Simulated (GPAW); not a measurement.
## A GW run on K3RbCl4 (ordered alloy, started on the rocksalt lattice) (Pm-3m) in GPAW, with inputs changed

What do changed inputs do to GW on K3RbCl4 (ordered alloy, started on the rocksalt lattice) (Pm-3m)?

Program: GPAW 26.7.0. Level of theory: LDA and many-body steps on it, plane waves. Results are calculated unless marked as measured.

Report form: the programs' logs are mostly left out.

The structure was built from a prototype and need not be the compound's stable phase.

### 1. Starting point

Symmetry: Pm-3m, No. 221, cubic system. Conventional cell: a = 6.167 Å, b = 6.167 Å, c = 6.167 Å, α = 90.00°, β = 90.00°, γ = 90.00°. K has 6 Cl at 3.08 Å nearest. Cl has 2 Rb at 3.08 Å and 4 K at 3.08 Å nearest. Nearest to Rb lie 6 Cl at 3.08 Å. Nearest to Cl lie 6 K at 3.08 Å. Farther neighbours and most contacts between anions are not listed.

Structure file:

```cif
data_structure
_symmetry_space_group_name_H-M 'Pm-3m'
_symmetry_Int_Tables_number 221
_cell_length_a 6.1673
_cell_length_b 6.1673
_cell_length_c 6.1673
_cell_angle_alpha 90.000
_cell_angle_beta 90.000
_cell_angle_gamma 90.000
_cell_volume 234.57
loop_
_atom_site_label
_atom_site_type_symbol
_atom_site_symmetry_multiplicity
_atom_site_Wyckoff_symbol
_atom_site_fract_x
_atom_site_fract_y
_atom_site_fract_z
_atom_site_occupancy
K1 K 3 d 0.50000 0.00000 0.00000 1
Cl1 Cl 3 c 0.00000 0.50000 0.50000 1
Rb1 Rb 1 b 0.50000 0.50000 0.50000 1
Cl2 Cl 1 a 0.00000 0.00000 0.00000 1
```

The structure was relaxed with LDA. The structure type comes from a generator and need not be one that this composition takes. The runs that relaxed it are not among those shown.

### 2. Base

This step: GPAW 26.7.0; G0W0 on LDA, plane waves, PAW.

Now the one-shot GW correction: screening in the RPA, then the self-energy of the levels asked for.

Contents of run.py:

```python
import json
import numpy as np
from gpaw.mpi import world
from gpaw.response.g0w0 import G0W0

gw = G0W0('full.gpw',
    filename='gw',
    kpts=[0],
    bands=(30, 34),
    ecut=24,
    nbands=62,
    integrate_gamma='WS',
    ppa=True)
gw.calculate()
res = {mode: {k: v for k, v in r.items() if k != 'sigma_eskwn'}
       for mode, r in gw.all_results.items()}

if world.rank == 0:
    with open('result.json', 'w') as f:
        json.dump(res, f, default=lambda x: x.tolist())
```

Started as:

```sh
mpirun -n 4 gpaw python run.py
```

Wall time 8.2 s (4 MPI ranks of Arm Neoverse V1, shared host); peak memory 1.6 GiB; 33 s of CPU time.

This step gave:

- G0W0 gap on the points computed: 8.145 eV
- least direct G0W0 gap on the computed points: 8.145 eV
- Z at the valence top: 0.8300
- Z at the conduction bottom: 0.8839
- starting gap on the mesh: 4.956 eV
- k of the valence top: 0, 0, 0
- k of the conduction bottom: 0, 0, 0

The gap on the mesh goes from 4.96 eV to 8.14 eV, a correction of +3.19 eV.

### 3. Low response cutoff

Edit run.py of step 2 so:

```diff
@@ -9,4 +9,4 @@
     bands=(30, 34),
-    ecut=24,
-    nbands=62,
+    ecut=20,
+    nbands=96,
     integrate_gamma='WS',
```

Started as:

```sh
mpirun -n 4 gpaw python run.py
```

Run time: 11 s. Hardware: 4 MPI ranks; peak memory 1.5 GiB.

Numbers from this step:

```yaml
g0w0_gap_on_the_points_computed: 7.707 eV
least_direct_g0w0_gap_on_the_computed_points: 7.707 eV
z_at_the_valence_top: 0.8376
z_at_the_conduction_bottom: 0.8781
starting_gap_on_the_mesh: 4.956 eV
k_of_the_valence_top: 0, 0, 0
k_of_the_conduction_bottom: 0, 0, 0
```

### 4. Bands and relbands together

Edit run.py of step 3 so:

```diff
@@ -9,6 +9,7 @@
     bands=(30, 34),
-    ecut=20,
+    ecut=32,
     nbands=96,
     integrate_gamma='WS',
-    ppa=True)
+    ppa=True,
+    relbands=(-1, 1))
 gw.calculate()
```

Started as:

```sh
mpirun -n 4 gpaw python run.py
```

Wall time 13 s (4 MPI ranks); peak memory 0.62 GiB.

The run stopped with an error after 13 s.

The program's words: ValueError: Use bands or relbands!

The fault put into this input: bands and relbands together.

### 5. The runs together

Times are wall times on 4 MPI ranks of Arm Neoverse V1, shared host, good to a factor of about two.

```
                run   mesh  bands  screening cutoff (eV)  DFT gap (eV)  gap on the mesh (eV)  direct (eV)   time
               base  2×2×2     62                     24         4.956                 8.145        8.145  8.2 s
low response cutoff  2×2×2     96                     20         4.956                 7.707        7.707   11 s
```

### 6. Summary of results

| Property | Result |
| --- | --- |
| base | 8.145 eV |
| low response cutoff | 7.707 eV |
| known limits | not at the basis limit; no spin-orbit coupling; coarse k mesh |

Low response cutoff: −0.438 eV against base (keys changed: ecut_chi and nbands; the shift is their joint effect). Bands and cutoff are finite, so the gap is not at the basis limit. The miss can reach some tenths of an eV and take either sign; the mesh is an error of its own. These stock PAW sets were not made for GW. In the G0W0 runs levels were corrected at 1 k point alone, so a gap called «on the mesh» is the least over those, and an edge elsewhere would be missed. The 2×2×2 mesh is coarse for this cell, which bears on the long-range parts of exchange and screening. The many-body steps are scalar-relativistic: spin-orbit coupling is not in them.

[Paths, hosts, dates, memory and timing lines, banners, echoed tables and standing remarks are left out of the program output.]

[Logs are printed without paths, hosts, clocks, repeated set-up lines and the standing remarks that a program may print on its own settings, such as how far it seeks lower states.]

[Runs of the session that timed out or met a known fault of the program may be left out.]

[Hosts, paths, dates, database ids (printed as entryN), source tags and the programs' standing remarks are cut or masked in the printed files.]
